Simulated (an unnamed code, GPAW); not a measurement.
## Dielectric function and optical constants of MgAg2S2 (model structure)

Aim: the dielectric function of MgAg2S2 (model structure), and the optical constants that follow from it. The cell was made here by substitution or stacking, whether or not such a phase is known. It was built so: All Ca replaced by Mg and Cu replaced by Ag in the P-3m1 structure of CaCu2S2. The cell is first relaxed with the unnamed code.

Main program and level: GPAW 26.7.0; DFT, LDA, plane-wave PAW (GPAW data sets), scalar-relativistic, RPA, optical limit.

## Step 1: Set-up

The structure is trigonal, space group P-3m1 (No. 164). Conventional cell: a = 3.891 Å, b = 3.891 Å, c = 6.442 Å, α = 90.00°, β = 90.00°, γ = 120.00°. Nearest to Ag lie 4 S at 2.38 Å. Nearest to S lie 4 Ag at 2.38 Å and 3 Mg at 2.78 Å. Nearest to Mg lie 6 S at 2.78 Å. All Ca replaced by Mg and Cu replaced by Ag in the P-3m1 structure of CaCu2S2. Farther neighbours and most contacts between anions are not listed.

## Step 2: Relaxation

Spectra hang on bond lengths, so the cell is first brought to its minimum.

This step: DFT, LDA, plane-wave PAW, default files, scalar-relativistic, relaxation (unnamed code).

Contents of input.yaml:

```yaml
crystal:
  lattice:
    - [3.8909015, 0.0, 0.0]
    - [-1.94545075, 3.36961954, 0.0]
    - [0.0, 0.0, 6.44171338]
  atoms:
    - { symbol: Ag, position: [0.66666667, 0.33333333, 0.62351] }
    - { symbol: Ag, position: [0.33333333, 0.66666667, 0.37649] }
    - { symbol: S, position: [0.66666667, 0.33333333, 0.2537] }
    - { symbol: S, position: [0.33333333, 0.66666667, 0.7463] }
    - { symbol: Mg, position: [0.0, 0.0, 0.0] }
kpoints:
  mp_grid: { grid: [7, 7, 4] }
scf:
  occupations: { method: fermi_dirac, width: 0.05 }
hamiltonian:
  xc: lda
output:
  forces: true
  stress: true
relax:
  f_tol: 0.02
  max_steps: 50
  cell: {}
```

Command:

```bash
dft run input.yaml --threads 1 --pin off --max-ram 4096MiB --backend cpu --events-out ev --progress --plain --runs-dir out
```

Numbers of over 12 decimals in the logs are rounded to 6 here.

Output:

```text
Engine: dft, aarch64-unknown-linux-gnu
Pseudopotentials: kind: paw
Pseudopotential: Ag, paw, valence charge 19, recommended cutoff 420 eV (normal), Ag.paw
Pseudopotential: S, paw, valence charge 6, recommended cutoff 420 eV (normal), S.paw
Pseudopotential: Mg, paw, valence charge 10, recommended cutoff 420 eV (normal), Mg.paw
Functional definition: SPW92
  exchange = slater_x
  correlation = pw_c
Crystal: 5 atoms, lattice volume = 84.456 Å³
Basis set: ecut = 420 eV, 1677 PW (Γ)
Bands: 36, of which v1, the nominal top of the filled ones, is band 30 counted from 1 (29 counted from 0)
Symmetry: 12 space group operations
Space group: P-3m1 (ITA 164), of the structure as read, at distance tolerance 4.4e-5 Å
k-points: 28 of 196
Non-local potential: Ag, projectors of the file, l = 0: 3, l = 1: 2, l = 2: 2, l = 3: 1
Non-local potential: S, projectors of the file, l = 0: 2, l = 1: 2, l = 2: 2
Non-local potential: Mg, projectors of the file, l = 0: 3, l = 1: 2, l = 2: 1
PAW form: soft (Blöchl's): semilocal exchange-correlation on the pseudo side does not see the compensation charge
PAW frozen core: Ag, regenerated for the run's functional, and the local potential with it (the file was generated under x = pbe(κ = 0.804, μ = 0.219515), c = pbe(β = 0.066725))
PAW frozen core: S, regenerated for the run's functional, and the local potential with it (the file was generated under x = pbe(κ = 0.804, μ = 0.219515), c = pbe(β = 0.066725))
PAW frozen core: Mg, regenerated for the run's functional, and the local potential with it (the file was generated under x = pbe(κ = 0.804, μ = 0.219515), c = pbe(β = 0.066725))
PAW one-centre angular grid: Ag, 590 points (default); XC on 64 Gauss nodes
PAW one-centre angular grid: S, 110 points (default); XC on 64 Gauss nodes
PAW one-centre angular grid: Mg, 110 points (default); XC on 64 Gauss nodes
Initial density: superposition of atomic densities (neutral atoms: chi_scale 0, normalization atom), corrected by the library's trained network
Initial wavefunctions: pseudopotential atomic-orbital guess
Functional: x = slater, c = lda
SCF iter   1: F=—  HF=-18558.483819 eV  |F-HF|=—  |Δ(HF+E_count)|=         —  Δρ=7.85e-3  dr2=3.42e-2  ethr=1.77e-3  ⟨swp⟩=5.9  Hψ=3974  notcnv=0  defer=2
preconditioner: auto → Kerker (q_TF=auto, 2.577 Å⁻¹)  [metal: Δε(μ)=0.141 eV  Ē_g=9.804 eV  σ=0.050 eV  W_gap=0.46  n_scr=22 (ndim 8)  ℏωp=24.2 eV  f_vac=0.009  D(μ)=0.15/eV (n_scr^D=0)]
SCF iter   2: F=—  HF=-18558.472361 eV  |F-HF|=—  |Δ(HF+E_count)|=   1.15e-2  Δρ=3.64e-3  dr2=8.65e-3  ethr=5.70e-5  ⟨swp⟩=2.1  Hψ=2086  notcnv=0  defer=28
SCF iter   3: F=—  HF=-18558.469748 eV  |F-HF|=—  |Δ(HF+E_count)|=   2.61e-3  Δρ=1.24e-3  dr2=1.46e-3  ethr=1.44e-5  ⟨swp⟩=2.1  Hψ=1368  notcnv=0  defer=28
SCF iter   4: F=—  HF=-18558.469346 eV  |F-HF|=—  |Δ(HF+E_count)|=   4.02e-4  Δρ=2.60e-4  dr2=1.17e-4  ethr=2.43e-6  ⟨swp⟩=2.1  Hψ=1370  notcnv=0  defer=28
SCF iter   5: F=—  HF=-18558.469331 eV  |F-HF|=—  |Δ(HF+E_count)|=   1.46e-5  Δρ=1.15e-4  dr2=2.53e-5  ethr=1.96e-7  ⟨swp⟩=2.8  Hψ=1671  notcnv=0  defer=28
SCF iter   6: F=—  HF=-18558.469336 eV  |F-HF|=—  |Δ(HF+E_count)|=   5.09e-6  Δρ=4.09e-5  dr2=3.49e-6  ethr=4.21e-8  ⟨swp⟩=2.1  Hψ=1527  notcnv=0  defer=28
SCF iter   7: F=—  HF=-18558.469336 eV  |F-HF|=—  |Δ(HF+E_count)|=   5.44e-7  Δρ=1.35e-5  dr2=3.33e-7  ethr=5.82e-9  ⟨swp⟩=2.5  Hψ=1368  notcnv=0  defer=28
SCF iter   8: F=-18558.469335 eV  HF=-18558.469335 eV  |F-HF|=1.69e-8  |Δ(HF+E_count)|=   4.33e-8  Δρ=3.79e-6  dr2=2.74e-8  ethr=1.67e-10  ⟨swp⟩=4.0  Hψ=3303  notcnv=0
SCF 1 converged in 8 iterations: F = -18558.469335 eV  dr2 = 2.74e-8
  greatest PAW one-centre occupation: 1.002 electrons in one spin orbital (limit 2), on the Ag atom at site 1 (counted from 0), in its partial waves of l = 0
relax step   1: F+E_penalty+E_count = -18558.46933547 eV  Δ(F+E_penalty+E_count) = +0.000e0 eV  max|allowed force component| = 3.566e0 eV/Å  Δτ_max = 0.0000 Å  P = +13.280 GPa  Ω = 84.456 Å³  (8 SCF iters, dr2 threshold 1.00e-7 eV, accepted)
Crystal: 5 atoms, lattice volume = 86.118 Å³
Basis set: ecut = 420 eV, 1701 PW (Γ)
Initial density: handed on by an earlier stage of this run
Initial wavefunctions: those handed on with the density
iter 1 solved again at ethr=1.52e-4 eV; its pass at ethr=3.10e-3 eV (dr2=9.12e-2 eV) is discarded
SCF iter   1: F=—  HF=-18559.449087 eV  |F-HF|=—  |Δ(HF+E_count)|=         —  Δρ=8.83e-3  dr2=9.02e-2  ethr=1.52e-4  ⟨swp⟩=1.0  Hψ=4842  notcnv=0
preconditioner: auto → Resta (q_TF=auto, 2.569 Å⁻¹)  ε∞=7.3  [insulator: Δε(μ)=0.219 eV  Ē_g=9.564 eV  σ=0.050 eV  W_gap=0.72  n_scr=22 (ndim 8)  ℏωp=24.0 eV  f_vac=0.014  D(μ)=0.09/eV (n_scr^D=0)  ε∞_Penn≈7.3]
SCF iter   2: F=—  HF=-18559.427565 eV  |F-HF|=—  |Δ(HF+E_count)|=   2.15e-2  Δρ=3.56e-3  dr2=9.64e-3  ethr=1.50e-4  ⟨swp⟩=2.0  Hψ=1495  notcnv=0
SCF iter   3: F=—  HF=-18559.424948 eV  |F-HF|=—  |Δ(HF+E_count)|=   2.62e-3  Δρ=1.37e-3  dr2=1.41e-3  ethr=1.61e-5  ⟨swp⟩=2.7  Hψ=1511  notcnv=0
SCF iter   4: F=—  HF=-18559.424648 eV  |F-HF|=—  |Δ(HF+E_count)|=   3.00e-4  Δρ=3.45e-4  dr2=1.30e-4  ethr=2.35e-6  ⟨swp⟩=2.1  Hψ=1416  notcnv=0
SCF iter   5: F=—  HF=-18559.424638 eV  |F-HF|=—  |Δ(HF+E_count)|=   1.00e-5  Δρ=8.57e-5  dr2=6.58e-6  ethr=2.16e-7  ⟨swp⟩=2.7  Hψ=1460  notcnv=0
SCF iter   6: F=-18559.424637 eV  HF=-18559.424637 eV  |F-HF|=7.40e-8  |Δ(HF+E_count)|=   3.44e-7  Δρ=1.63e-5  dr2=2.25e-7  ethr=8.33e-10  ⟨swp⟩=2.7  Hψ=3922  notcnv=0
SCF 2 converged in 6 iterations: F = -18559.424637 eV  dr2 = 2.25e-7
relax step   2: F+E_penalty+E_count = -18559.42463728 eV  Δ(F+E_penalty+E_count) = -9.553e-1 eV  max|allowed force component| = 1.164e0 eV/Å  Δτ_max = 0.1975 Å  P = +3.914 GPa  Ω = 86.118 Å³  energy of the carried Pulay correction = -2.031e-4 eV  (6 SCF iters, dr2 threshold 5.00e-7 eV, accepted)
Crystal: 5 atoms, lattice volume = 87.700 Å³
Basis set: ecut = 420 eV, 1761 PW (Γ)
iter 1 solved again at ethr=6.31e-5 eV; its pass at ethr=3.10e-3 eV (dr2=3.79e-2 eV) is discarded
SCF iter   1: F=—  HF=-18559.639775 eV  |F-HF|=—  |Δ(HF+E_count)|=         —  Δρ=4.96e-3  dr2=3.80e-2  ethr=6.31e-5  ⟨swp⟩=1.1  Hψ=4713  notcnv=0
preconditioner: auto → Resta (q_TF=auto, 2.561 Å⁻¹)  ε∞=7.5  [insulator: Δε(μ)=0.188 eV  Ē_g=9.364 eV  σ=0.050 eV  W_gap=0.64  n_scr=22 (ndim 8)  ℏωp=23.8 eV  f_vac=0.014  D(μ)=0.10/eV (n_scr^D=0)  ε∞_Penn≈7.5]
SCF iter   2: F=—  HF=-18559.632552 eV  |F-HF|=—  |Δ(HF+E_count)|=   7.22e-3  Δρ=2.35e-3  dr2=6.19e-3  ethr=6.31e-5  ⟨swp⟩=2.1  Hψ=1305  notcnv=0
SCF iter   3: F=—  HF=-18559.631333 eV  |F-HF|=—  |Δ(HF+E_count)|=   1.22e-3  Δρ=7.87e-4  dr2=6.48e-4  ethr=1.03e-5  ⟨swp⟩=2.5  Hψ=1339  notcnv=0
SCF iter   4: F=—  HF=-18559.631229 eV  |F-HF|=—  |Δ(HF+E_count)|=   1.04e-4  Δρ=2.49e-4  dr2=7.41e-5  ethr=1.08e-6  ⟨swp⟩=2.4  Hψ=1310  notcnv=0
SCF iter   5: F=—  HF=-18559.631202 eV  |F-HF|=—  |Δ(HF+E_count)|=   2.68e-5  Δρ=6.96e-5  dr2=4.38e-6  ethr=1.23e-7  ⟨swp⟩=2.5  Hψ=1538  notcnv=0
SCF iter   6: F=-18559.631202 eV  HF=-18559.631202 eV  |F-HF|=1.71e-8  |Δ(HF+E_count)|=   2.35e-7  Δρ=1.39e-5  dr2=1.70e-7  ethr=8.33e-10  ⟨swp⟩=4.0  Hψ=3339  notcnv=0
SCF 3 converged in 6 iterations: F = -18559.631202 eV  dr2 = 1.70e-7
relax step   3: F+E_penalty+E_count = -18559.63120192 eV  Δ(F+E_penalty+E_count) = -2.066e-1 eV  max|allowed force component| = 2.673e-1 eV/Å  Δτ_max = 0.0964 Å  P = +0.584 GPa  Ω = 87.700 Å³  energy of the carried Pulay correction = -3.928e-4 eV  (6 SCF iters, dr2 threshold 5.00e-7 eV, accepted)
[...]
relax step   4: F+E_penalty+E_count = -18559.65221204 eV  Δ(F+E_penalty+E_count) = -2.101e-2 eV  max|allowed force component| = 6.241e-2 eV/Å  Δτ_max = 0.0325 Å  P = -0.811 GPa  Ω = 88.845 Å³  energy of the carried Pulay correction = -5.279e-4 eV  (7 SCF iters, dr2 threshold 5.00e-7 eV, accepted)
[...]
relax step   5: F+E_penalty+E_count = -18559.65469903 eV  Δ(F+E_penalty+E_count) = -2.487e-3 eV  max|allowed force component| = 4.751e-2 eV/Å  Δτ_max = 0.0060 Å  P = +0.423 GPa  Ω = 87.600 Å³  energy of the carried Pulay correction = -3.809e-4 eV  (5 SCF iters, dr2 threshold 5.00e-7 eV, accepted)
[...]
relax step   6: F+E_penalty+E_count = -18559.65541281 eV  Δ(F+E_penalty+E_count) = -7.138e-4 eV  max|allowed force component| = 2.323e-2 eV/Å  Δτ_max = 0.0031 Å  P = +0.035 GPa  Ω = 87.938 Å³  energy of the carried Pulay correction = -4.210e-4 eV  (4 SCF iters, dr2 threshold 4.52e-7 eV, accepted)
[...]
relax step   7: F+E_penalty+E_count = -18559.65551491 eV  Δ(F+E_penalty+E_count) = -1.021e-4 eV  max|allowed force component| = 7.301e-3 eV/Å  Δτ_max = 0.0025 Å  P = -0.016 GPa  Ω = 87.961 Å³  energy of the carried Pulay correction = -4.237e-4 eV  (4 SCF iters, dr2 threshold 3.37e-8 eV, accepted)
Initial wavefunctions: pseudopotential atomic-orbital guess (no wavefunctions were taken with the density)
iter 1 solved again at ethr=1.07e-7 eV; its pass at ethr=3.10e-3 eV (dr2=6.43e-5 eV) is discarded
SCF iter   1: F=—  HF=-18559.655859 eV  |F-HF|=—  |Δ(HF+E_count)|=         —  Δρ=7.76e-5  dr2=3.65e-7  ethr=1.07e-7  ⟨swp⟩=3.1  Hψ=6311  notcnv=0
preconditioner: auto → Resta (q_TF=auto, 2.560 Å⁻¹)  ε∞=7.5  [insulator: Δε(μ)=0.156 eV  Ē_g=9.306 eV  σ=0.050 eV  W_gap=0.54  n_scr=22 (ndim 8)  ℏωp=23.8 eV  f_vac=0.009  D(μ)=0.13/eV (n_scr^D=0)  ε∞_Penn≈7.5]
SCF iter   2: F=—  HF=-18559.655867 eV  |F-HF|=—  |Δ(HF+E_count)|=   8.38e-6  Δρ=3.88e-5  dr2=9.22e-8  ethr=6.08e-10  ⟨swp⟩=2.0  Hψ=1766  notcnv=0
SCF iter   3: F=—  HF=-18559.655868 eV  |F-HF|=—  |Δ(HF+E_count)|=   7.09e-7  Δρ=9.84e-6  dr2=7.11e-9  ethr=1.54e-10  ⟨swp⟩=1.6  Hψ=1454  notcnv=0
SCF iter   4: F=—  HF=-18559.655868 eV  |F-HF|=—  |Δ(HF+E_count)|=   4.34e-8  Δρ=5.58e-7  dr2=3.24e-10  ethr=1.19e-11  ⟨swp⟩=3.0  Hψ=1818  notcnv=0
SCF iter   5: F=-18559.655868 eV  HF=-18559.655868 eV  |F-HF|=1.46e-11  |Δ(HF+E_count)|=  1.46e-11  Δρ=1.29e-7  dr2=2.42e-11  ethr=1.00e-12  ⟨swp⟩=4.0  Hψ=3306  notcnv=0
SCF 8 converged in 5 iterations: F = -18559.655868 eV  dr2 = 2.42e-11
relax step   8: F+E_penalty+E_count = -18559.65586775 eV  Δ(F+E_penalty+E_count) = -3.528e-4 eV  max|allowed force component| = 7.329e-3 eV/Å  Δτ_max = 0.0000 Å  P = -0.020 GPa  Ω = 87.961 Å³  stress off target by 3.19e-2 GPa  SCF on the basis re-selected at this cell (its energy is not comparable with the rows above)  (5 SCF iters)
basis re-selected at this cell: Δ(F+E_penalty+E_count) = -3.528e-4 eV, ΔP = -0.004 GPa vs the last step (what re-selecting the basis moved, of the pressure what is left beyond the Pulay correction that the steps carried, after the strain that the cell walked since its last selection, with what the two solves' SCF thresholds leave and, on support functions, any second-order correction that the steps lacked; it is no m [...]
SCF converged after 5 iterations
Free energy (F): -18559.655868 eV
Harris-Foulkes:  -18559.655868 eV  (|F-HF|=1.46e-11)
Internal energy: -18559.654675 eV  (E = F + TS)
E sigma→0 (E₀):  -18559.655271 eV
Entropy (-TS):   -0.001193 eV (-0.239 meV/atom)
Fermi energy:    10.699292 eV
--- Per-component energies (eV) ---
  E_band       = -949.525635
  E_kinetic    = 1351.383643
  E_local      = -8003.568212  (includes V_loc(G=0)·N_el)
  E_nonlocal   = 330.747276
  E_hartree    = 3463.371168
  E_xc         = -590.206076
  E_vxc        = -684.173001  (∫ρ·V_xc dr)
  E_paw        = -8952.538155  (= ΣΔE_a)
  E_vpaw       = -870.658337  (= ΣTr[D̂ρ^β])
  E_aug_tail   = 0.000509  (compensation charges beyond the density's cutoff)
  E_ewald      = -6160.751317
  E_core_change = 1.906489  (= ΣΔE_core)
  E_smearing   = -0.001193  (= −TS)
  E_closure    = 0.000000  (closes the sum)
  Σ components = -18559.655868   (vs F -18559.655868, Δ=0.00e0)
--- Forces (eV/Å), atoms counted from 1 ---
  atom   1  Ag     0.00000000     0.00000000     0.00732895
  atom   2  Ag    -0.00000000    -0.00000000    -0.00732895
  atom   3  S     -0.00000000    -0.00000000    -0.00305163
  atom   4  S      0.00000000     0.00000000     0.00305163
  atom   5  Mg     0.00000000     0.00000000     0.00000000
  max |Σ_I F_I| component: 8.67e-19 eV/Å
--- Stress (GPa, compression-positive) ---
       -0.031859       0.000000       0.000000
       -0.000000      -0.031859      -0.000000
        0.000000      -0.000000       0.004220
  P = ⅓ Tr σ = -0.0198 GPa (-0.198 kbar)
--- Relaxed structure (7 steps of the walk, 7 accepted, 1 SCFs on fresh bases) ---
  F+E_penalty+E_count = -18559.65586775 eV   max|allowed force component| = 7.329e-3 eV/Å   (the final SCF, on the basis selected at the relaxed cell)
  cell:  # Å, volume = 87.9609 Å³
    - [3.913256, 0, 0]
    - [-1.956628, 3.388979, 0]
    - [0, 0, 6.632577]
  atoms:
    - { symbol: Ag, position: [0.666667, 0.333333, 0.615115] }
    - { symbol: Ag, position: [0.333333, 0.666667, 0.384885] }
    - { symbol: S, position: [0.666667, 0.333333, 0.203225] }
    - { symbol: S, position: [0.333333, 0.666667, 0.796775] }
    - { symbol: Mg, position: [0, 0, -8.684775121157595e-19] }
```

The job ended after 29 s (1 thread of Arm Neoverse V1, shared host; peak memory 0.35 GiB).

Relaxation path:

```csv
step,energy less that of the first step (eV),largest force component (eV/Å),pressure (GPa),volume (Å³)
1,0.0000,3.5658,13.28,84.46
2,-0.9553,1.1641,3.91,86.12
3,-1.1619,0.2673,0.58,87.70
4,-1.1829,0.0624,-0.81,88.84
5,-1.1854,0.0475,0.42,87.60
6,-1.1861,0.0232,0.04,87.94
7,-1.1862,0.0073,-0.02,87.96
8*,-1.1865,0.0073,-0.02,87.96
```

Relaxation steps marked * repeat the geometry before them on a plane-wave basis chosen anew for their cell, so energy and pressure can jump there.

Forces are held to the 12 operations that the run works with; a distortion that breaks them can't arise in this run.

```csv
"conventional cell, symmetrised",before,after,change
a (Å),3.891,3.913,+0.6 %
b (Å),3.891,3.913,+0.6 %
c (Å),6.442,6.633,+3.0 %
volume (Å³/atom),16.89,17.59,+4.1 %
```

The atoms that moved most (Å, as changes of fractional coordinates times the final cell):

```csv
atom,dx,dy,dz,length
S3,0.000,0.000,-0.335,0.335
S4,0.000,0.000,0.335,0.335
Ag1,0.000,0.000,-0.056,0.056
Ag2,0.000,0.000,0.056,0.056
```

Final coordinates:

```
Ag S Mg
1.0
     3.91326    0.00000    0.00000
    -1.95663    3.38898    0.00000
     0.00000    0.00000    6.63258
Ag S Mg
2 2 1
Direct
  0.66667 0.33333 0.61511
  0.33333 0.66667 0.38489
  0.66667 0.33333 0.20323
  0.33333 0.66667 0.79677
  0.00000 0.00000 0.00000
```

The relaxation ends with a largest force component of 0.0073 eV/Å and a pressure of -0.02 GPa.

(Part 1 of 3 ends here.)

[Machine, clock and banner lines and Python warnings are left out of the logs.]

[Logs are printed without paths, hosts, clocks, repeated set-up lines and the standing remarks that a program may print on its own settings, such as how far it seeks lower states.]

[Hosts, paths, dates, database ids (printed as entryN), source tags and the programs' standing remarks are cut or masked in the printed files.]
